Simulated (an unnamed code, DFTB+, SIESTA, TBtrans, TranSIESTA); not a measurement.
# thiophenedithiolate between two C chains: electron transport, part 2 of 7

Which level of theory is enough for the transmission of thiophenedithiolate between two C chains? The current runs along the third cell vector; the first and last atoms are layers of the leads.

SIESTA 5.4.2, TranSIESTA 5.4.2, TBtrans 5.4.2, the unnamed code and DFTB+ 25.1 with libNEGF; PBE, numerical atomic orbitals (DZP), PseudoDojo norm-conserving files converted to PSML; other levels are named step by step (the session's first sound run).

So far. Step 2 (The electrode): SIESTA lists orbital radii in bohr. The longest on the lead's atoms, 5.44 bohr, is 2.88 Å, so two such orbitals overlap up to 5.75 Å; the nearest atoms of layers two apart are 8.96 Å apart. The projectors of the pseudopotentials let the Hamiltonian reach a little farther than the overlap.

### 3. The junction at zero bias, case PBE, DZP

This step: PBE, numerical atomic orbitals (DZP), PseudoDojo norm-conserving files converted to PSML; open system by non-equilibrium Green functions (TranSIESTA 5.4.2).

The scattering region is made self-consistent with the leads attached; the density comes from a contour in the complex plane, and the charge is free to flow in or out.

DEV.fdf

```
SystemLabel DEV
NumberOfAtoms 25
NumberOfSpecies 3
%block ChemicalSpeciesLabel
  1 6 C
  2 16 S
  3 1 H
%endblock ChemicalSpeciesLabel
LatticeConstant 1.0 Ang
%block LatticeVectors
  14.745521 0.000000 0.000000
  0.000000 9.000000 0.000000
  0.000000 0.000000 26.760853
%endblock LatticeVectors
AtomicCoordinatesFormat Ang
%block AtomicCoordinatesAndAtomicSpecies
  7.372760 4.500000 0.640000 1
  7.372760 4.500000 1.920000 1
  7.372760 4.500000 3.200000 1
  7.372760 4.500000 4.480000 1
  7.372760 4.500000 5.760000 1
  7.372760 4.500000 7.040000 1
  7.372760 4.500000 8.320000 1
  7.372760 4.500000 9.600000 1
  8.901870 4.500001 10.451072 2
  11.495519 4.499997 12.056168 3
  9.323387 4.500001 12.151021 1
  10.600326 4.500001 12.666577 1
  8.139095 4.499997 13.380428 2
  10.600328 4.499999 14.094275 1
  9.323388 4.499999 14.609833 1
  11.495521 4.499998 14.704684 3
  8.901871 4.499996 16.309783 2
  7.372760 4.500000 17.160853 1
  7.372760 4.500000 18.440853 1
  7.372760 4.500000 19.720853 1
  7.372760 4.500000 21.000853 1
  7.372760 4.500000 22.280853 1
  7.372760 4.500000 23.560853 1
  7.372760 4.500000 24.840853 1
  7.372760 4.500000 26.120853 1
%endblock AtomicCoordinatesAndAtomicSpecies
XC.Functional GGA
XC.Authors PBE
PAO.BasisSize DZP
PAO.EnergyShift 0.01 Ry
PAO.SplitNorm 0.15
Mesh.Cutoff 250 Ry
ElectronicTemperature 300 K
Spin non-polarized
MaxSCFIterations 200
SCF.MustConverge true
SCF.DM.Tolerance 0.002
SCF.H.Tolerance 0.03 eV
TS.SCF.DM.Tolerance 0.0001
TS.SCF.H.Tolerance 2.205e-04 Ry
SCF.Mixer.Method Pulay
SCF.Mixer.Weight 0.1
SCF.Mixer.History 10
WriteMullikenPop 1
%block kgrid.MonkhorstPack
  1 0 0 0.0
  0 1 0 0.0
  0 0 6 0.0
%endblock kgrid.MonkhorstPack
%block TS.Elecs
  Left
  Right
%endblock TS.Elecs
%block TS.Elec.Left
  HS ELEC.TSHS
  DM-init bulk
  chemical-potential Left
  semi-inf-direction -A3
  electrode-position 1
  bulk true
  Eta 0.0001 eV
  Out-of-core true
  tbt.Out-of-core false
%endblock TS.Elec.Left
%block TS.Elec.Right
  HS ELEC.TSHS
  DM-init bulk
  chemical-potential Right
  semi-inf-direction +A3
  electrode-position end -1
  bulk true
  Eta 0.0001 eV
  Out-of-core true
  tbt.Out-of-core false
%endblock TS.Elec.Right
%block TS.ChemPots
  Left
  Right
%endblock TS.ChemPots
%block TS.ChemPot.Left
  mu V/2
  contour.eq
    begin
      C-Left
      T-Left
    end
%endblock TS.ChemPot.Left
%block TS.Contour.C-Left
  part circle
  from -40.0 eV + V/2 to -10 kT + V/2
  points 25
  method g-legendre
%endblock TS.Contour.C-Left
%block TS.Contour.T-Left
  part tail
  from prev to inf
  points 10
  method g-fermi
%endblock TS.Contour.T-Left
%block TS.ChemPot.Right
  mu -V/2
  contour.eq
    begin
      C-Right
      T-Right
    end
%endblock TS.ChemPot.Right
%block TS.Contour.C-Right
  part circle
  from -40.0 eV - V/2 to -10 kT - V/2
  points 25
  method g-legendre
%endblock TS.Contour.C-Right
%block TS.Contour.T-Right
  part tail
  from prev to inf
  points 10
  method g-fermi
%endblock TS.Contour.T-Right
TS.Elecs.Neglect.Principal true
TS.Contours.Eq.Pole 2.5 eV
%block TS.Contours.nEq
  neq
%endblock TS.Contours.nEq
%block TS.Contour.nEq.neq
  part line
  from -|V|/2 - 5 kT to |V|/2 + 5 kT
  delta 0.02 eV
  method mid-rule
%endblock TS.Contour.nEq.neq
SaveElectrostaticPotential true
DM.UseSaveDM true
SolutionMethod transiesta
TS.Voltage 0 eV
TS.SCF.dQ.Converge false
TS.Contours.nEq.Eta 0.005 eV
```

On the command line:

```
> OMP_NUM_THREADS=1 mpirun -n 2 siesta DEV.fdf > dzp.scf0.out
```

The program printed:

```text
[set-up: chosen lines alone; mixer, timer, moment and ruler lines and repeats of a warning are left out throughout]
                           *  WELCOME TO SIESTA  *
reinit: Reading from file DEV.fdf
reinit: System Label: DEV
# WARNING: This information might be incomplete!
siesta: System type = chain
initatomlists: Number of atoms, orbitals, and projectors:     25   309   224
redata: Spin configuration                          = none
redata: Mesh Cutoff                                 =   250.0000 Ry
redata: Max. number of SCF Iter                     =      200
Total number of electrons:   100.000000
siesta: k-grid: Number of k-points = 4
ts: Voltage                                         =    0.0000 Volts
ts: Electronic temperature                          =  300.000000 K
ts: Solution method                                 =    BTD
ts:           >> Electrodes <<
ts: >> Left
ts:   Semi-infinite direction for electrode         = negative wrt. E3
ts:   Chemical shift                                =    0.000000 eV
ts:   Electronic temperature                        =  300.000000 K
ts:   Bulk H, S in electrode region                 =    T
ts: >> Right
ts:   Semi-infinite direction for electrode         = positive wrt. E3
ts:   Chemical shift                                =    0.000000 eV
ts:   Electronic temperature                        =  300.000000 K
ts:   Bulk H, S in electrode region                 =    T
ts:            >> Residual contour <<
ts:    Number of poles                              =   16
ts:          >> Equilibrium contour <<
 Left principal cell is perfect!
 Right principal cell is perfect!
Attempting to read DM, EDM from TSDE file... Failed...
Attempting to read DM from file... Failed...
transiesta: Initialization run using siesta
InitMesh: MESH = 144 x 90 x 256 = 3317760
InitMesh: Mesh cutoff (required, used) =   250.000   252.919 Ry
[...]
iscf     Eharris(eV)        E_KS(eV)     FreeEng(eV)     dDmax    Ef(eV) dHmax(eV)
   scf:    1    -4122.932059    -4154.175245    -4154.212388  1.934117 -5.690724 17.056862
   scf:    2    -4177.608482    -4174.151718    -4174.169029  0.471198 -5.843921  7.596489
   scf:    3    -4177.059105    -4175.747975    -4175.768293  0.033321 -5.643391  5.050556
   scf:    4    -4178.315796    -4177.500655    -4177.525658  0.080387 -5.149948  1.824295
   scf:    5    -4177.771353    -4177.675566    -4177.703440  0.023776 -4.905238  1.097436
   scf:    6    -4177.859612    -4177.794457    -4177.825401  0.021081 -4.651211  0.264413
   scf:    7    -4177.815850    -4177.809451    -4177.841066  0.004566 -4.627114  0.143653
   scf:    8    -4177.811986    -4177.811221    -4177.843076  0.003209 -4.623906  0.063264
   scf:    9    -4177.812077    -4177.811715    -4177.843524  0.000788 -4.625225  0.028147
SCF Convergence by DM+H criterion
max |DM_out - DM_in|         :     0.0007880815
max |H_out - H_in|      (eV) :     0.0281473840
SCF cycle converged after 9 iterations
[...]
*  WELCOME TO TRANSIESTA  *
[...]
transiesta: Initializing bulk DM in electrodes.
[...]
transiesta: Charge distribution, target =    100.00000
Total charge                  [Q]  :     99.82193
Device                        [D]  :     50.29947
Left                          [E1] :    22.36468
Left                 / device [C1] :     1.57889
Right                         [E2] :    22.36468
Right                / device [C2] :     1.57889
Other                         [O]  :      1.63532
Excess charge                [dQ]  : -1.78070E-01
ts-q:         D        E1        C1        E2        C2         dQ
ts-q:    50.826    22.365     1.606    22.365     1.606  0.402E+00
[...]
iscf     Eharris(eV)        E_KS(eV)     FreeEng(eV)     dDmax    Ef(eV) dHmax(eV)
ts-scf:    1    -5418.040472    -5411.145318    -5411.145318  0.210851 -4.625225  2.932733
ts-q:    49.920    22.365     1.372    22.365     1.372 -0.971E+00
ts-scf:    2    -5362.408131    -5389.239790    -5389.239790  0.401903 -4.625225  5.913216
ts-q:    50.450    22.365     1.633    22.365     1.633  0.804E-01
ts-scf:    3    -5425.102025    -5408.381805    -5408.381805  0.367324 -4.625225  0.854050
ts-q:    50.352    22.365     1.622    22.365     1.622 -0.385E-01
ts-scf:    4    -5404.604477    -5406.521867    -5406.521867  0.053206 -4.625225  0.106918
ts-q:    50.330    22.365     1.620    22.365     1.620 -0.650E-01
ts-scf:    5    -5405.416900    -5405.973698    -5405.973698  0.017519 -4.625225  0.196757
ts-q:    50.392    22.365     1.638    22.365     1.638  0.331E-01
ts-scf:    6    -5409.170018    -5407.579539    -5407.579539  0.031768 -4.625225  0.474208
ts-q:    50.302    22.365     1.611    22.365     1.611 -0.111E+00
ts-scf:    7    -5402.610747    -5405.134236    -5405.134236  0.054867 -4.625225  0.510779
ts-q:    50.355    22.365     1.629    22.365     1.628 -0.235E-01
ts-scf:    8    -5408.204957    -5406.673515    -5406.673515  0.035883 -4.625225  0.117689
ts-q:    50.385    22.365     1.636    22.365     1.636  0.225E-01
ts-scf:    9    -5408.252511    -5407.463249    -5407.463249  0.021872 -4.625225  0.418493
ts-q:    50.349    22.365     1.625    22.365     1.625 -0.364E-01
ts-scf:   10    -5405.399146    -5406.439787    -5406.439787  0.025084 -4.625225  0.015808
ts-q:    50.347    22.365     1.626    22.365     1.626 -0.376E-01
ts-scf:   11    -5406.465200    -5406.452592    -5406.452592  0.002460 -4.625225  0.006913
ts-q:    50.345    22.365     1.624    22.365     1.624 -0.421E-01
ts-scf:   12    -5406.258208    -5406.355759    -5406.355759  0.002609 -4.625225  0.029256
ts-q:    50.346    22.365     1.625    22.365     1.625 -0.395E-01
ts-scf:   13    -5406.453472    -5406.404441    -5406.404441  0.001080 -4.625225  0.011521
ts-q:    50.347    22.365     1.625    22.365     1.625 -0.378E-01
ts-scf:   14    -5406.454915    -5406.429564    -5406.429564  0.000648 -4.625225  0.000321
ts-q:    50.347    22.365     1.625    22.365     1.625 -0.378E-01
ts-scf:   15    -5406.430416    -5406.429988    -5406.429988  0.000013 -4.625225  0.000133
SCF Convergence by DM+H criterion
max |DM_out - DM_in|         :     0.0000126417
max |H_out - H_in|      (eV) :     0.0001329959
     Q(TS) - Q(dev)          :    -0.0377821496
SCF cycle converged after 15 iterations
[...]
siesta: E_KS(eV) =            -4178.1489
[...]
Max    3.751651    constrained
[...]
Max    3.751651    constrained
[...]
transiesta: Charge distribution, target =    100.00000
Total charge                  [Q]  :     99.96222
Device                        [D]  :     50.34725
Left                          [E1] :    22.36468
Left                 / device [C1] :     1.62514
Right                         [E2] :    22.36468
Right                / device [C2] :     1.62514
Other                         [O]  :      1.63532
Excess charge                [dQ]  : -3.77821E-02
[...]
siesta: Final energy (eV):
siesta:  Band Struct. =   -1286.239694
siesta:       Kinetic =    2539.523448
siesta:       Hartree =    7059.670175
siesta:         Edftu =       0.000000
siesta:       Eso     =       0.000000
siesta:    Ext. field =       0.000000
siesta:         Exch. =   -1303.186362
siesta:         Corr. =    -120.426557
siesta:     Bulk bias =       0.000000
siesta:   Exch.-corr. =   -1423.612919
siesta:  Ion-electron =  -16425.930451
siesta:       Ion-ion =    4072.200892
siesta:       Ekinion =       0.000000
siesta: D3 dispersion =       0.000000
siesta:         Total =   -4178.148855
ts:         E-dN  =       0.000000
ts:     Band Stru =    -692.285835
ts:       Kinetic =    1249.180988
ts:      Ion-elec =  -16363.869124
ts:         Total =   -5406.429988
siesta:         Fermi =      -4.625225
siesta: Atomic forces (eV/Ang):
siesta:      1    0.000108   -0.000000   -0.004526
siesta:      2    0.000174    0.000000   -0.010600
siesta:      3    0.000429    0.000000   -0.018337
siesta:      4   -0.005891   -0.000000   -0.088431
siesta:      5   -0.013554   -0.000000   -0.326292
siesta:      6   -0.293120   -0.000000   -0.265146
siesta:      7    0.082852    0.000000    0.725342
siesta:      8    0.954498    0.000000    3.751651
siesta:      9    1.433843    0.000002   -2.164426
siesta:     10    0.735725    0.000007   -0.460420
siesta:     11   -2.933776   -0.000007   -0.715965
siesta:     12    0.735682   -0.000012    0.498636
siesta:     13   -1.386867    0.000011   -0.000011
siesta:     14    0.735586    0.000007   -0.498600
siesta:     15   -2.933696   -0.000005    0.715972
siesta:     16    0.735727    0.000001    0.460412
siesta:     17    1.433845   -0.000007    2.164397
siesta:     18    0.954506    0.000005   -3.751641
siesta:     19    0.082850   -0.000003   -0.725333
siesta:     20   -0.293121    0.000000    0.265144
siesta:     21   -0.013554    0.000000    0.326289
siesta:     22   -0.005891    0.000000    0.088427
siesta:     23    0.000429   -0.000000    0.018334
siesta:     24    0.000174   -0.000000    0.010598
siesta:     25    0.000108   -0.000000    0.004524
siesta: ----------------------------------------
siesta:    Tot    0.007066    0.000000    0.000001
[...]
WARNING: BASIS_ENTHALPY and BASIS_HARRIS_ENTHALPY files are deprecated. They will be removed in future releases.
[...]
Mulliken Atomic Populations:
Atom #   charge [q] valence [e]  Species
     1     0.000021    3.999979  C
     2    -0.000041    4.000041  C
     3     0.000021    3.999979  C
     4    -0.000424    4.000424  C
     5    -0.008445    4.008445  C
     6     0.013955    3.986045  C
     7    -0.034283    4.034283  C
     8    -0.156638    4.156638  C
     9     0.162597    5.837403  S
    10    -0.224924    1.224924  H
    11     0.039369    3.960631  C
    12     0.174675    3.825325  C
    13     0.106016    5.893984  S
    14     0.174676    3.825324  C
    15     0.039368    3.960632  C
    16    -0.224924    1.224924  H
    17     0.162597    5.837403  S
    18    -0.156638    4.156638  C
    19    -0.034282    4.034282  C
    20     0.013955    3.986045  C
    21    -0.008445    4.008445  C
    22    -0.000424    4.000424  C
    23     0.000021    3.999979  C
    24    -0.000041    4.000041  C
    25     0.000021    3.999979  C
--------------------
 Total     0.037782
[...]
dhscf: Vacuum level (max, mean) =   -0.002336   -0.172714 eV
[...]
Job completed
Job completed
```

This step gave:

| Quantity | Value |
| --- | --- |
| orbitals | 309 |
| excess charge of the open region | -0.0378 e |

The open region is not held to a fixed charge; it ends 0.038 electron under neutrality, which can shift levels. The largest force on an atom between the electrode layers and over 3 Å from them is 3.0 eV/Å, so this geometry lies far from its minimum at this level.

### 4. Transmission at zero bias, case PBE, DZP

This step: PBE, numerical atomic orbitals (DZP), PseudoDojo norm-conserving files converted to PSML; open system by non-equilibrium Green functions (TBtrans 5.4.2).

T(E) comes from the Green function of the saved Hamiltonian with both leads attached, energy by energy.

TBT.fdf

```
TS.Voltage 0 eV
%block TBT.k
  1 0 0 0.0
  0 1 0 0.0
  0 0 1 0.0
%endblock TBT.k
%block TBT.Contour.line
  from -2.0125 eV to 2.0125 eV
  delta 0.025 eV
  method mid-rule
%endblock TBT.Contour.line
TBT.T.Bulk true
TBT.DOS.Gf true
TBT.T.Eig 3
TBT.Elecs.Eta 0.0001 eV
TBT.DOS.A true
TBT.Current.Orb true
%include DEV.fdf
```

On the command line:

```
> OMP_NUM_THREADS=1 mpirun -n 2 tbtrans TBT.fdf > dzp.tbt0.out
```

The program printed:

```text
[set-up: chosen lines alone; mixer, timer, moment and ruler lines and repeats of a warning are left out throughout]
                           *  WELCOME TO TBtrans  *
reinit: Reading from file TBT.fdf
reinit: System Label: DEV
tbt: Number of transport k-points = 1
tbt: Electronic temperature (reference)             =  300.0000 K
tbt: No applied bias
tbt:           >> Electrodes <<
tbt: >> Left
tbt:   Chemical shift                               =    0.000000 eV
tbt:   Electronic temperature                       =  300.000000 K
tbt:   Electrode self-energy imaginary Eta          =  0.1000E-03 eV
tbt: >> Right
tbt:   Chemical shift                               =    0.000000 eV
tbt:   Electronic temperature                       =  300.000000 K
tbt:   Electrode self-energy imaginary Eta          =  0.1000E-03 eV
ts:              >> TBtrans contour <<
 Left principal cell is perfect!
 Right principal cell is perfect!
Region (13): [A]-device
  [ 7 -- 19 ]
  [ 1 -- 6 ]
  [ 7 -- 13 ]
  [ 20 -- 25 ]
  [ 13 -- 19 ]
Region (3): [TRI] device region
tbt: Estimated file size of DEV.TBT.nc: 11.203 MB
[...]
Currents (ensure entire Fermi function window):
Left -> Right, V [V] / I [A]:  0.00000     V /  0.00000     A
Left -> Right, V [V] / P [W]:  0.00000     V /  0.00000     W
```

Numbers from this step:

| Property | Result |
| --- | --- |
| transmission at the Fermi level | 0.3712 |
| open channels of the lead | 2.000 |
| conductance | 0.3721 G₀ |
| thermopower | 10.23 μV/K |

One spin. Transmission against energy, zero at the Fermi level:

| energy (eV) | transmission |
| --- | --- |
| -2.000 | 1.08 |
| -1.900 | 1.07 |
| -1.800 | 1.06 |
| -1.700 | 1.05 |
| -1.600 | 1.05 |
| -1.500 | 1.04 |
| -1.400 | 1.04 |
| -1.300 | 1.04 |
| -1.200 | 1.03 |
| -1.100 | 1.02 |
| -1.000 | 0.997 |
| -0.900 | 0.964 |
| -0.800 | 0.918 |
| -0.700 | 0.860 |
| -0.600 | 0.791 |
| -0.500 | 0.715 |
| -0.400 | 0.638 |
| -0.300 | 0.562 |
| -0.200 | 0.491 |
| -0.100 | 0.427 |
| 0.000 | 0.371 |
| 0.100 | 0.323 |
| 0.200 | 0.282 |
| 0.300 | 0.248 |
| 0.400 | 0.220 |
| 0.500 | 0.196 |
| 0.600 | 0.177 |
| 0.700 | 0.161 |
| 0.800 | 0.148 |
| 0.900 | 0.138 |
| 1.000 | 0.130 |
| 1.100 | 0.124 |
| 1.200 | 0.120 |
| 1.300 | 0.117 |
| 1.400 | 0.116 |
| 1.500 | 0.117 |
| 1.600 | 0.120 |
| 1.700 | 0.125 |
| 1.800 | 0.133 |
| 1.900 | 0.143 |
| 2.000 | 0.156 |

Mulliken DOS an atom, one spin over height of the atomic layer and energy from the Fermi level.

Values in states/eV, 22 rows by 11 columns, each cell a mean:
```
0.104 0.175 0.158 0.033 0.033 0.031 0.033 0.033 0.158 0.175 0.104
0.100 0.173 0.133 0.024 0.027 0.025 0.027 0.024 0.133 0.173 0.100
0.094 0.172 0.116 0.018 0.023 0.021 0.023 0.018 0.116 0.172 0.094
0.087 0.174 0.105 0.014 0.021 0.019 0.021 0.014 0.105 0.174 0.087
0.079 0.177 0.099 0.011 0.020 0.017 0.020 0.011 0.099 0.177 0.079
0.072 0.180 0.096 0.010 0.019 0.016 0.019 0.010 0.096 0.180 0.072
0.066 0.184 0.097 0.009 0.020 0.015 0.020 0.009 0.097 0.184 0.066
0.062 0.188 0.101 0.010 0.021 0.015 0.021 0.010 0.101 0.188 0.062
0.059 0.191 0.108 0.011 0.023 0.015 0.023 0.011 0.108 0.191 0.059
0.058 0.194 0.118 0.012 0.025 0.016 0.025 0.012 0.118 0.194 0.058
0.060 0.195 0.131 0.015 0.029 0.016 0.029 0.015 0.131 0.195 0.060
0.063 0.195 0.146 0.019 0.034 0.018 0.034 0.019 0.146 0.195 0.063
0.067 0.193 0.162 0.024 0.039 0.020 0.039 0.024 0.162 0.193 0.067
0.069 0.191 0.176 0.029 0.044 0.022 0.044 0.029 0.176 0.191 0.069
0.070 0.191 0.185 0.034 0.047 0.024 0.047 0.034 0.185 0.191 0.070
0.069 0.193 0.188 0.038 0.048 0.027 0.048 0.038 0.188 0.193 0.069
0.068 0.197 0.185 0.040 0.046 0.030 0.046 0.040 0.185 0.197 0.068
0.070 0.201 0.181 0.040 0.042 0.034 0.042 0.040 0.181 0.201 0.070
0.077 0.203 0.179 0.040 0.037 0.039 0.037 0.040 0.179 0.203 0.077
0.089 0.200 0.182 0.039 0.033 0.046 0.033 0.039 0.182 0.200 0.089
0.104 0.194 0.189 0.038 0.028 0.057 0.028 0.038 0.189 0.194 0.104
0.118 0.184 0.199 0.038 0.024 0.078 0.024 0.038 0.199 0.184 0.118
```
Columns: height of the atomic layer (Å) from 8.32 to 18.4 (not evenly spaced); rows upwards: energy from the Fermi level (eV) from -2 to 2.

One spin. The open channels of the lead stays at 2.00 for energy from -2 to 2 eV.

One spin; device region. Density of states, device against energy, zero at the Fermi level; read off at these points:

| energy (eV) | density of states, device (states/eV) |
| --- | --- |
| -2.0 | 1.30 |
| -1.9 | 1.27 |
| -1.8 | 1.25 |
| -1.7 | 1.23 |
| -1.6 | 1.21 |
| -1.5 | 1.20 |
| -1.4 | 1.19 |
| -1.3 | 1.19 |
| -1.2 | 1.18 |
| -1.1 | 1.18 |
| -1.0 | 1.18 |
| -0.9 | 1.18 |
| -0.8 | 1.17 |
| -0.7 | 1.16 |
| -0.6 | 1.14 |
| -0.5 | 1.11 |
| -0.4 | 1.08 |
| -0.3 | 1.05 |
| -0.2 | 1.01 |
| -0.1 | 0.971 |
| 0.0 | 0.936 |
| 0.1 | 0.904 |
| 0.2 | 0.875 |
| 0.3 | 0.851 |
| 0.4 | 0.830 |
| 0.5 | 0.813 |
| 0.6 | 0.801 |
| 0.7 | 0.792 |
| 0.8 | 0.787 |
| 0.9 | 0.787 |
| 1.0 | 0.790 |
| 1.1 | 0.798 |
| 1.2 | 0.810 |
| 1.3 | 0.828 |
| 1.4 | 0.851 |
| 1.5 | 0.880 |
| 1.6 | 0.916 |
| 1.7 | 0.961 |
| 1.8 | 1.02 |
| 1.9 | 1.08 |
| 2.0 | 1.16 |

The eigenchannel transmission by energy, zero at the Fermi level:

| energy (eV) | channel 1 | channel 2 |
| --- | --- | --- |
| -2.000 | 0.997 | 0.0823 |
| -1.800 | 0.992 | 0.0678 |
| -1.600 | 0.993 | 0.0544 |
| -1.400 | 0.998 | 0.0423 |
| -1.200 | 0.998 | 0.0319 |
| -1.000 | 0.973 | 0.0232 |
| -0.800 | 0.902 | 0.0162 |
| -0.600 | 0.780 | 0.0107 |
| -0.400 | 0.631 | 0.00667 |
| -0.200 | 0.487 | 0.00377 |
| 0.000 | 0.369 | 0.00182 |
| 0.200 | 0.282 | 6.4e-4 |
| 0.400 | 0.220 | 7.5e-5 |
| 0.600 | 0.177 | 5.3e-5 |
| 0.800 | 0.147 | 5.3e-4 |
| 1.000 | 0.128 | 0.00152 |
| 1.200 | 0.116 | 0.00310 |
| 1.400 | 0.111 | 0.00537 |
| 1.600 | 0.112 | 0.00846 |
| 1.800 | 0.120 | 0.0122 |
| 2.000 | 0.140 | 0.0158 |

The conductance is 0.372 G0. At the Fermi level one eigenchannel carries it, with T = 0.37. By hand: With G0 = 2e²/h = 77.48 µS, G = 0.372 × 77.48 µS = 28.8 µS, a resistance of 34.7 kΩ. Mott's formula S = −(π²k²T/3e) d ln T/dE has the factor 7.33 µV/K × eV at 300 K; T(−0.05 eV) = 0.3982 and T(+0.05 eV) = 0.3463 give a slope of -1.40 per eV and S ≈ 10.2 µV/K, against 10.2 from the full integral. The shot noise follows from the channels: F = ΣT(1 − T)/ΣT = 0.235 / 0.371 = 0.63.

[end of part 2 of 7]

[Logs are printed without paths, hosts, clocks, repeated set-up lines and the standing remarks that a program may print on its own settings, such as how far it seeks lower states.]

[Hosts, paths, dates, database ids (printed as entryN), source tags and the programs' standing remarks are cut or masked in the printed files.]

[The hand estimate by Mott's formula is printed only where it lies within 25 % of the full integral.]
